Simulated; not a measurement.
## What other settings do to the phonons of TiO2 monolayer (2H)

Wanted: the effect of changed and faulty phonon settings on TiO2 monolayer (2H).

Calculated with an electronic-structure code; DFT PBE, scalar-relativistic, plane waves, PAW.

## 1. The structure

The cell holds 3 atoms: 1 Ti and 2 O. Cell: a = 2.882 Å, b = 2.882 Å, c = 28.700 Å, α = 90.0°, β = 90.0°, γ = 120.0°. Vacuum lies along c.

## 2. Linear response at the zone centre

The cell comes from relaxations at this level that are not shown. The zone centre comes first: it holds the modes that light can see, as far as symmetry allows. The response to a homogeneous field gives the Born charges and the dielectric tensor, and its change with displacement the Raman tensors.

Contents of input.yaml:

```yaml
crystal:
  lattice:
    - [2.8820051933, 0.0, 0.0]
    - [-1.4410025967, 2.4958897113, 0.0]
    - [0.0, 0.0, 28.7]
  atoms:
    - { symbol: Ti, position: [0.3333333333, 0.6666666667, 0.3484320557] }
    - { symbol: O, position: [0.6666666667, 0.3333333333, 0.3876845417] }
    - { symbol: O, position: [0.6666666667, 0.3333333333, 0.3091795698] }
  periodic: [true, true, false]
kpoints:
  mp_grid: { grid: [12, 12, 1] }
hamiltonian:
  xc: pbe
scf:
  occupations: { method: fixed }
output:
  eigenvalues: true
phonons:
  method: dfpt
  dielectric: true
  raman: true
```

The run is started by

```
dft run input.yaml --threads 8 --pin off --max-ram 14336MiB --backend cpu --events-out ev --progress --plain --runs-dir out
```

Numbers of over 12 decimals in the logs are rounded to 6 here.

What it wrote:

```text
Warning: phonons.dielectric: true without phonons.rigid_motions: the static dielectric tensor ε⁰ will be withheld (ε∞, Z* and the rows of modes are given); for a crystal or a slab, whose only rigid motions are the translations, set phonons.rigid_motions: translations
Warning: crystal.symmetry: narrowed to the stabiliser of the run's FFT grids — unitary ops 12 → 6. A phonons.method: dfpt run fills in the rows of the dynamical matrix that it does not solve by its symmetry operations, which is exact only for operations that map its FFT grids onto themselves: filled in by any other, the frequencies could depend on the order in which like atoms are typed, or, by more than the grids' own error, on where the crystal sits among the grids' points. Excluded: 6 operations. The run can therefore solve more perturbations, solve them on more k-points, or both, and cost more. [rest of the remark cut]
Engine: dft, aarch64-unknown-linux-gnu
Pseudopotentials: kind: paw
Pseudopotential: Ti, paw, valence charge 12, recommended cutoff 420 eV (normal), Ti.paw
Pseudopotential: O, paw, valence charge 6, recommended cutoff 420 eV (normal), O.paw
Functional definition: PBE
  parameter kappa = 0.804
  parameter beta = 0.066725
  exchange = pbe_x(kappa = kappa, mu = beta*pi^2/3)
  correlation = pbe_c(beta = beta)
Crystal: 3 atoms, lattice volume = 206.444 Å³
Basis set: ecut = 420 eV, 4055 PW (Γ), exchange–correlation on 40×40×384 points (8 copies of the dense FFT grid, shifted against one another)
Bands: 16, of which v1, the nominal top of the filled ones, is band 12 counted from 1 (11 counted from 0)
Symmetry: 12 space group operations
k-points: 43 of 144 (irreducible under 2 space group operations, time reversal used)
Non-local potential: Ti, projectors of the file, l = 0: 3, l = 1: 2, l = 2: 3, l = 3: 1
Non-local potential: O, projectors of the file, l = 0: 2, l = 1: 2, l = 2: 1
PAW form: soft (Blöchl's): semilocal exchange-correlation on the pseudo side does not see the compensation charge
PAW one-centre angular grid: Ti, 590 points (default); XC on 64 Gauss nodes
PAW one-centre angular grid: O, 110 points (default); XC on 64 Gauss nodes
Initial density: superposition of atomic densities (neutral atoms: chi_scale 0, normalization atom), corrected by the library's trained network
Initial wavefunctions: pseudopotential atomic-orbital guess
Functional: x = pbe(κ = 0.804, μ = 0.219515), c = pbe(β = 0.066725)
SCF iter   1: F=—  HF=-3636.968455 eV  |F-HF|=—  |Δ(HF+E_count)|=         —  Δρ=6.01e-3  dr2=4.41e-2  ethr=1.77e-3  ⟨swp⟩=6.9  Hψ=4314  notcnv=0  defer=60
preconditioner: auto → none  [insulator: Δε(μ)=1.337 eV  Ē_g=9.703 eV  n_scr=16 (ndim 8)  ℏωp=10.3 eV  f_vac=0.819  ε∞_Penn≈2.1]
SCF iter   2: F=—  HF=-3636.965914 eV  |F-HF|=—  |Δ(HF+E_count)|=   2.54e-3  Δρ=5.59e-3  dr2=6.52e-2  ethr=1.84e-4  ⟨swp⟩=3.8  Hψ=1902  notcnv=0  defer=83
SCF iter   3: F=—  HF=-3636.962147 eV  |F-HF|=—  |Δ(HF+E_count)|=   3.77e-3  Δρ=4.03e-3  dr2=3.87e-2  ethr=1.84e-4  ⟨swp⟩=3.5  Hψ=1337  notcnv=0  defer=83
SCF iter   4: F=—  HF=-3636.957040 eV  |F-HF|=—  |Δ(HF+E_count)|=   5.11e-3  Δρ=1.63e-3  dr2=6.19e-3  ethr=1.61e-4  ⟨swp⟩=2.4  Hψ=996  notcnv=0  defer=82
SCF iter   5: F=—  HF=-3636.956580 eV  |F-HF|=—  |Δ(HF+E_count)|=   4.60e-4  Δρ=2.15e-4  dr2=3.62e-5  ethr=2.58e-5  ⟨swp⟩=2.9  Hψ=1214  notcnv=0  defer=86
SCF iter   6: F=—  HF=-3636.956655 eV  |F-HF|=—  |Δ(HF+E_count)|=   7.44e-5  Δρ=2.45e-4  dr2=1.02e-4  ethr=1.51e-7  ⟨swp⟩=3.9  Hψ=1801  notcnv=0  defer=86
SCF iter   7: F=—  HF=-3636.956637 eV  |F-HF|=—  |Δ(HF+E_count)|=   1.80e-5  Δρ=1.08e-4  dr2=2.08e-5  ethr=1.51e-7  ⟨swp⟩=2.9  Hψ=1168  notcnv=0  defer=83
SCF iter   8: F=—  HF=-3636.956636 eV  |F-HF|=—  |Δ(HF+E_count)|=   1.01e-6  Δρ=1.10e-5  dr2=1.82e-7  ethr=8.66e-8  ⟨swp⟩=3.1  Hψ=1198  notcnv=0  defer=77
SCF iter   9: F=—  HF=-3636.956710 eV  |F-HF|=—  |Δ(HF+E_count)|=   7.39e-5  Δρ=2.20e-6  dr2=4.91e-9  ethr=7.58e-10  ⟨swp⟩=3.5  Hψ=1554  notcnv=0  defer=71
SCF iter  10: F=—  HF=-3636.956710 eV  |F-HF|=—  |Δ(HF+E_count)|=   1.21e-9  Δρ=6.70e-7  dr2=3.86e-10  ethr=2.04e-11  ⟨swp⟩=3.4  Hψ=1494  notcnv=0  defer=69
SCF iter  11: F=-3636.956710 eV  HF=-3636.956710 eV  |F-HF|=3.14e-11  |Δ(HF+E_count)|=  1.89e-10  Δρ=1.09e-7  dr2=9.76e-12  ethr=1.00e-12  ⟨swp⟩=17.0  Hψ=6423  notcnv=0
SCF 1 converged in 11 iterations: F = -3636.956710 eV  dr2 = 9.76e-12
  greatest PAW one-centre occupation: 0.999 electrons in one spin orbital (limit 2), on the Ti atom at site 0 (counted from 0), in its partial waves of l = 0
DFPT response loops at Γ: preconditioner auto → none (the input reference at scf.mixing.eps_inf says where Resta's filter doesn't serve); β = 0.50; Broyden in place of MSR1
── the response to a field inside a basis, on 12×12×1 k-points: an SCF that follows is theirs, and a resumed run solves both again ──
Bands: 13, of which v1, the nominal top of the filled ones, is band 12 counted from 1 (11 counted from 0)
k-points: 42 of 144 (irreducible under 2 space group operations, time reversal used)
Initial density: handed on by an earlier stage of this run
Initial wavefunctions: pseudopotential atomic-orbital guess (no wavefunctions were taken with the density)
Eigensolver: Dense (42 Hₖ)
SCF iter   1: F=—  HF=-3636.956488 eV  |F-HF|=—  |Δ(HF+E_count)|=         —  Δρ=1.88e-4  dr2=1.42e-5  ethr=1.00e-1
preconditioner: auto → none  [insulator: Δε(μ)=1.220 eV  Ē_g=7.711 eV  n_scr=16 (ndim 8)  ℏωp=10.3 eV  f_vac=0.815  ε∞_Penn≈2.8]
SCF iter   2: F=—  HF=-3636.956492 eV  |F-HF|=—  |Δ(HF+E_count)|=   4.41e-6  Δρ=1.12e-4  dr2=2.27e-5  ethr=5.91e-8
SCF iter   3: F=—  HF=-3636.956497 eV  |F-HF|=—  |Δ(HF+E_count)|=   5.16e-6  Δρ=1.40e-4  dr2=4.37e-5  ethr=5.91e-8
SCF iter   4: F=—  HF=-3636.956491 eV  |F-HF|=—  |Δ(HF+E_count)|=   5.94e-6  Δρ=1.43e-5  dr2=1.64e-7  ethr=5.91e-8
SCF iter   5: F=—  HF=-3636.956491 eV  |F-HF|=—  |Δ(HF+E_count)|=   7.58e-8  Δρ=3.14e-6  dr2=5.70e-9  ethr=6.83e-10
SCF iter   6: F=-3636.956491 eV  HF=-3636.956491 eV  |F-HF|=3.82e-11  |Δ(HF+E_count)|=   4.89e-9  Δρ=1.66e-7  dr2=1.92e-11  ethr=2.37e-11
SCF 1 converged in 6 iterations: F = -3636.956491 eV  dr2 = 1.92e-11
DFPT response loops at Γ: mixed as the last ones told, above
DFPT response loops at Γ: mixed as the last ones told, above
DFPT response loops at Γ: mixed as the last ones told, above
SCF converged after 11 iterations
Free energy (F): -3636.956710 eV
Harris-Foulkes:  -3636.956710 eV  (|F-HF|=3.14e-11)
Internal energy: -3636.956710 eV  (E = F + TS)
E sigma→0 (E₀):  -3636.956710 eV
Fermi energy:    -8.542224 eV
--- Per-component energies (eV) ---
  E_band       = -612.657360
  E_kinetic    = 621.700557
  E_local      = -45814.778684  (includes V_loc(G=0)·N_el)
  E_nonlocal   = 99.745942
  E_hartree    = 22515.055178
  E_xc         = -245.739172
  E_vxc        = -311.135426  (∫ρ·V_xc dr)
  E_paw        = -1361.026082  (= ΣΔE_a)
  E_vpaw       = -238.305125  (= ΣTr[D̂ρ^β])
  E_aug_tail   = 0.004991  (compensation charges beyond the density's cutoff)
  E_ewald      = 20548.080560
  E_smearing   = -0.000000  (= −TS)
  E_closure    = 0.000000  (closes the sum)
  Σ components = -3636.956710   (vs F -3636.956710, Δ=0.00e0)
--- Band table (eV; the first three rows and the last of 43) ---
  k-point 0: bands = [... 8 lower, -11.4358, -10.1053, -10.1053, -8.7734, -5.3960, -4.3285, -4.3285, -4.2901]
  k-point 1: bands = [... 8 lower, -11.3505, -10.2772, -10.2103, -8.6855, -5.6234, -4.3864, -4.3227, -4.2089]
  k-point 2: bands = [... 8 lower, -11.1147, -10.6560, -10.4762, -8.5793, -6.1480, -4.4184, -4.4054, -4.0800]
  k-point 42: bands = [... 8 lower, -11.5373, -10.7644, -10.5245, -8.7512, -7.3252, -5.0028, -3.9187, -3.8465]
--- Phonons (Γ-DFPT): 6 representative perturbations + reference, on 43 of 144 k-points (Σ response iterations 32) ---
  ASR residual: 1.398e-4 → 0.000e0 eV/Å²; symmetrization residual: 1.027e-5 eV/Å²
  The last average, over the group as it would stand without the narrowing to the FFT grids, took up to 2.007e-6 eV/Å² of the zone centre's force constants
  ASR residual per site (eV/Å²): 6.40e-5 1.40e-4 5.82e-5
  Γ frequencies (cm⁻¹): -300.59 -300.59 0.00 0.00 0.00 404.46 404.46 602.86 717.76
  ε∞ (high-frequency dielectric tensor):
        1.972179     0.000000     0.000000
        0.000000     1.972179     0.000000
        0.000000     0.000000     1.117587
  α∞ (the layer's polarisability for a field applied outside it; Å, Gaussian; ε∞ is over the cell's 28.700 Å):
        2.220334     0.000000     0.000000
        0.000000     2.220334     0.000000
        0.000000     0.000000     0.268554
  ε⁰ (static dielectric tensor): not given — the deck does not say what the cell's rigid motions are, and on a molecule in a box or a wire the rigid rotations would enter the sum over the modes at Γ. For a crystal or a slab, whose only rigid motions are the translations, set phonons.rigid_motions: translations.
  Born effective charges Z* (e; rows j = field, columns β = displacement):
    site 0:
         4.91239    0.00000   -0.00000
         0.00000    4.91239   -0.00000
         0.00000    0.00000    0.62712
    site 1:
        -2.45619   -0.00000    0.00000
        -0.00000   -2.45619   -0.00000
         0.00000   -0.00000   -0.31356
    site 2:
        -2.45619   -0.00000   -0.00000
        -0.00000   -2.45619    0.00000
         0.00000    0.00000   -0.31356
  Z* charge neutrality: 2.539e-5 e pre-enforcement
  k-mesh period / interband length: 28.7 Å / 0.92 Å = 31.21 at k = (0.0000, 0.0000, 0.0000), direct gap 3.377 eV — 14 or more, which is no proof of convergence; an axis of the mesh has one division: compare the results on two meshes, or along an axis of vacuum in a longer cell
  Raman tensors (in the event stream and the table raman_tensors.tsv): an entry may err by 6.6e-2 Å², one of the second-order susceptibility by 9.4e-2 pm/V (basis, points and sum rule); their sum over the sites missed zero by 8.539e-5 Å² ahead of its enforcement
  optical modes at Γ without the LO–TO term, one row a degenerate level:
      ω (cm⁻¹)  modes    IR ((D/Å)²/amu)  static Raman (Å⁴/amu)  depolarisation
       -300.59      2             0.0000                14.2910           0.750
        404.46      2            58.0598               153.7912           0.750
        602.86      1             0.4731                 0.0000               —
        717.76      1             0.0000               257.0220           0.111
```

It took 83 s on 8 threads of Arm Neoverse V1, shared host; peak memory 2.2 GiB.

In the SCF lines HF is the Harris–Foulkes energy and dr2 the Hartree energy of the density residual, in eV; the loop may stop once dr2 is under the threshold and the program's other checks hold. Hψ counts applications of the Hamiltonian.

Numbers from this step:

```yaml
gap_on_the_k_mesh: 1.217 eV
sum_rule_residual_before_enforcement: 1.40e-4 eV/Å²
miss_of_the_charge_sum_rule: 2.54e-5 e
point_group: -6m2
area_per_atom: 2.398 Å²
highest_optical_mode_at_the_zone_centre_no_lo_to_term: 717.8 cm⁻¹
lowest_optical_zone_centre_mode: -300.6 cm⁻¹
largest_born_charge_third_of_the_trace: 3.484 e
```

Without the LO-TO term. Patterns of degenerate modes are one choice out of their space. Modes at Γ, with each element's share of the kinetic energy (negative means imaginary):

| mode | frequency (cm⁻¹) | symmetry | Ti % | O % |
| --- | --- | --- | --- | --- |
| 1 | -300.6 | E'' | 0 | 100 |
| 2 | -300.6 | E'' | 0 | 100 |
| 3 | 0.0 | acoustic | 60 | 40 |
| 4 | 0.0 | acoustic | 60 | 40 |
| 5 | 0.0 | acoustic | 60 | 40 |
| 6 | 404.5 | E' | 40 | 60 |
| 7 | 404.5 | E' | 40 | 60 |
| 8 | 602.9 | A2'' | 40 | 60 |
| 9 | 717.8 | A1' | 0 | 100 |

Displacements in mode 2 (-300.6 cm⁻¹), the largest set to 1:
```
Ti1  0.00  0.00  0.00
O2  -0.30  1.00  0.00
O3   0.30 -1.00  0.00
```

Displacements in mode 8 (602.9 cm⁻¹), the largest set to 1:
```
Ti1  0.00  0.00  0.67
O2   0.00  0.00 -1.00
O3   0.00  0.00 -1.00
```

Before it was imposed, the acoustic sum rule was missed by 1.4e-4 eV/Å² and the charge sum rule by 2.5e-5 e. Small misses are needed for a sound result but don't prove that mesh and cutoff are converged. The lowest optical mode is imaginary, 300.6i cm⁻¹, so the energy falls along it.

## 3. Phonons on a q mesh

Stability and thermal properties need the whole zone. Linear response on a 6×6×1 q mesh gives force constants as far as a supercell of that size would, and the tensors from the zone-centre run are typed in so that the long-range dipole term is interpolated apart.

input.yaml, the sections that differ from step 2:

```yaml
phonons:
  method: dfpt
  qmesh: [6, 6, 1]
  temperatures: { t_max: 1000, t_step: 50 }
  qpath:
    path:
      - [0.0, 0.0, 0.0]
      - [0.5, 0.0, 0.0]
      - [0.33333333, 0.33333333, 0.0]
      - [0.0, 0.0, 0.0]
    npoints: 10
  isolated: true
  non_analytic_term:
    high_frequency_dielectric_tensor: [[1.9722, 0.0, 0.0], [0.0, 1.9722, 0.0], [0.0, 0.0, 1.1176]]
    born_effective_charges:
      - { species: Ti, tensor: [[4.9124, 0.0, 0.0], [0.0, 4.9124, 0.0], [0.0, 0.0, 0.6271]] }
      - { species: O, tensor: [[-2.4562, 0.0, 0.0], [0.0, -2.4562, 0.0], [0.0, 0.0, -0.3136]] }
      - { species: O, tensor: [[-2.4562, 0.0, 0.0], [0.0, -2.4562, 0.0], [0.0, 0.0, -0.3136]] }
    source: "zone-centre run at this cell"
# crystal, kpoints, hamiltonian, scf, output: as in step 2
```

What it wrote:

```text
Warning: phonons: the dynamical matrix that this run interpolates holds no multipole term above the dipole-dipole one, and a site of this crystal is no centre of inversion, so its interpolated transverse optical and acoustic branches and sound speeds can stay off near Gamma, and the density of states and the thermodynamics with them. What a run solves at a wave vector of phonons.qpoints, Gamma apart, where the deck admits one, is free of this, and under fd what a larger phonons.supercell samples
[...]
Crystal: 3 atoms, lattice volume = 206.444 Å³
Basis set: ecut = 420 eV, 4055 PW (Γ), exchange–correlation on 40×40×384 points (8 copies of the dense FFT grid, shifted against one another)
Bands: 16, of which v1, the nominal top of the filled ones, is band 12 counted from 1 (11 counted from 0)
Symmetry: 12 space group operations
k-points: 19 of 144 (irreducible under 6 space group operations, time reversal used)
[...]
SCF iter   1: F=—  HF=-3636.968076 eV  |F-HF|=—  |Δ(HF+E_count)|=         —  Δρ=6.03e-3  dr2=4.46e-2  ethr=1.77e-3  ⟨swp⟩=6.9  Hψ=1910  notcnv=0  defer=24
[...]
SCF iter  13: F=-3636.956710 eV  HF=-3636.956710 eV  |F-HF|=2.50e-11  |Δ(HF+E_count)|=  6.37e-12  Δρ=4.79e-8  dr2=6.17e-12  ethr=1.00e-12  ⟨swp⟩=14.3  Hψ=2985  notcnv=0
SCF 1 converged in 13 iterations: F = -3636.956710 eV  dr2 = 6.17e-12
[...]
NSCF: frozen V_eff on 19 k-points
[...]
DFPT response loops at q = (0, 0, 0) (fractional): preconditioner auto → none (the input reference at scf.mixing.eps_inf says where Resta's filter doesn't serve); β = 0.50; Broyden in place of MSR1
[...]
SCF converged after 13 iterations
Free energy (F): -3636.956710 eV
[...]
Internal energy: -3636.956710 eV  (E = F + TS)
E sigma→0 (E₀):  -3636.956710 eV
Fermi energy:    -8.542223 eV
[...]
--- Band table (eV; the first three rows and the last of 19) ---
  k-point 0: bands = [... 8 lower, -11.4358, -10.1053, -10.1053, -8.7734, -5.3960, -4.3285, -4.3285, -4.2901]
  k-point 1: bands = [... 8 lower, -11.3505, -10.2772, -10.2103, -8.6855, -5.6234, -4.3864, -4.3227, -4.2089]
  k-point 2: bands = [... 8 lower, -11.1147, -10.6560, -10.4762, -8.5793, -6.1480, -4.4184, -4.4054, -4.0800]
  k-point 18: bands = [... 8 lower, -11.6520, -11.5360, -10.2479, -8.9477, -7.1766, -5.5715, -3.6424, -3.5689]
--- Phonons (Γ-DFPT): 6 representative perturbations + reference (Σ response iterations 33) ---
  ASR residual: 8.969e-5 → 0.000e0 eV/Å²; symmetrization residual: 6.086e-6 eV/Å²
[...]
ASR residual per site (eV/Å²): 4.97e-5 8.97e-5 4.78e-5
  Γ frequencies (cm⁻¹): -300.59 -300.59 0.00 0.00 0.00 404.46 404.46 602.86 717.76
--- Phonons (arbitrary-q DFPT): 7 irreducible q on the 6×6×1 mesh ---
  q = [0.0000, 0.0000, 0.0000] (star 1, of the zone-centre solve; hermiticity 4.75e-7, symmetrization 5.35e-11, taken by the last average 6.88e-8): -300.59 -300.59 0.00 0.00 0.00 404.46 404.46 602.86 717.76
  q = [0.0000, 0.1667, 0.0000] (star 6, 9 solved perturbations on 78 of 144 k-point pairs; hermiticity 3.85e-7, symmetrization 7.24e-11, taken by the last average 6.09e-8): -246.75 -244.98 65.10 111.47 214.13 389.09 540.90 627.19 714.30
[...]
q = [0.1667, 0.1667, 0.0000] (star 6, 6 solved perturbations in 666 linear systems a pass and spin channel, the states on 144 of 144 k-point pairs; hermiticity 1.47e-7, symmetrization 7.34e-11, taken by the last average 6.36e-8): -233.25 -108.81 200.10 221.51 321.47 377.76 478.29 614.91 711.32
[...]
sum rule: each row above includes the acoustic sum rule's correction from the zone centre's row sums; it moved no ω² by more than (1.23 cm⁻¹)²
  mesh force constants: q→R imaginary residual 4.79e-19; ASR residual 8.969e-5 → 0.000e0 eV/Å²; symmetrization residual 1.066e-14 eV/Å²
  interpolated dispersion: 31 rows × 9 modes
  density of states and harmonic sums: on the 30×30×1 q-mesh, interpolated from the force constants of a 6×6×1 supercell (with the dipole–dipole term of supplied tensors)
  largest difference from the sums on the solved wave vectors: F 1.38e-3 eV, S 5.99e-6 and C_V 4.53e-6 eV/K
  zero-point energy: 0.190241 eV/cell   skipped modes (ω ≤ 0): 131, of them read as no rigid motion or as one in doubt: 128 (1.388e0 modes/cell left out, lowest -300.59 cm⁻¹)   left out of the sums: 1.55e-1 of the cell's modes: C_V's classical limit lies that fraction below 3 k_B per atom; for a crystal, a wire or a layer, F and S can be off by more, and a phonons.interpolated_qmesh denser along its periods is the remedy for the sampling
```

Elapsed: 3.5 min, on 8 threads; peak memory 1.5 GiB; 25 min of CPU time.

This step gave:

```
sum-rule residual before enforcement                    : 8.97e-5 eV/Å²
lowest frequency on the path                            : -300.6 cm⁻¹
highest frequency on the path or at a solved wavevector : 717.8 cm⁻¹
lowest mode on the q mesh (acoustic modes at Γ apart)   : -300.6 cm⁻¹
```

Frequencies (cm⁻¹) solved at each irreducible wavevector; negative means imaginary. Frequencies by wavevector, by row:

| q in reciprocal lattice units | star | mode 1 | mode 2 | mode 3 | mode 4 | mode 5 | mode 6 | mode 7 | mode 8 | mode 9 |
| --- | --- | --- | --- | --- | --- | --- | --- | --- | --- | --- |
| 0 0 0 | 1 | -300.6 | -300.6 | 0 | 0 | 0 | 404.5 | 404.5 | 602.9 | 717.8 |
| 0 0.1667 0 | 6 | -246.8 | -245 | 65.1 | 111.5 | 214.1 | 389.1 | 540.9 | 627.2 | 714.3 |
| 0 0.3333 0 | 6 | -233.9 | 26.6 | 204.9 | 242.2 | 356.9 | 397.8 | 459.3 | 604.1 | 711.8 |
| 0 -0.5 0 | 3 | -259.7 | 178.9 | 249.7 | 315.3 | 335.2 | 423.5 | 514.5 | 544.4 | 710 |
| 0.1667 0.1667 0 | 6 | -233.2 | -108.8 | 200.1 | 221.5 | 321.5 | 377.8 | 478.3 | 614.9 | 711.3 |
| 0.1667 0.3333 0 | 12 | -271.7 | 185.9 | 299.9 | 310.4 | 354.6 | 427.4 | 457.5 | 562.8 | 707.1 |
| 0.3333 0.3333 0 | 2 | -296.3 | 230.2 | 334.7 | 336.8 | 414.6 | 443.4 | 447 | 512 | 702.8 |

Symmetry leaves 7 wavevectors to solve. The lowest mode among them, the acoustic zeros apart, lies at Γ and is imaginary, 300.6i cm⁻¹, so the energy falls along it.

(Part 1 of 2 ends here.)

[Logs are printed without paths, hosts, clocks, repeated set-up lines and the standing remarks that a program may print on its own settings, such as how far it seeks lower states.]

[Hosts, paths, dates, database ids (printed as entryN), source tags and the programs' standing remarks are cut or masked in the printed files.]
